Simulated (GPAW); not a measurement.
```
! title: Work function of Na/Pt(110) at several levels
! method: GPAW, PAW setups; slab in vacuum (and 2 further levels or steps)
! program: GPAW 26.7.0
! settings of one run: mode pw, cutoff 400 eV, PBE, k mesh (8, 11), fermi-dirac smearing, smearing width 0.1 eV, nbands 160, dipole on, probe 5.8 Å
! cost: 10 runs, 3.6 h in all on 1 thread of Arm Neoverse V1, shared host (the runs of this entry)
! notes: The in-plane lattice was kept as typed, which isn’t the functional’s own and leaves some strain; spin-orbit coupling and temperature are left out.
! work function, upper and lower face: 2.443 and 5.259 eV
! dipole along the normal: 0.169 e Å
CELL_PARAMETERS angstrom
3.92000 0.00000 0.00000
0.00000 2.77186 0.00000
0.00000 0.00000 24.03643
ATOMIC_POSITIONS crystal
Pt 0.00000 0.00000 0.33283
Pt 0.50000 0.50000 0.39049
Pt 0.00000 0.00000 0.44815
Pt 0.50000 0.50000 0.51218
Pt 0.00000 0.00000 0.56441
Na 0.50000 0.00000 0.64616
```

[Logs are printed without paths, hosts, clocks, repeated set-up lines and the standing remarks that a program may print on its own settings, such as how far it seeks lower states.]

[Hosts, paths, dates, database ids (printed as entryN), source tags and the programs' standing remarks are cut or masked in the printed files.]
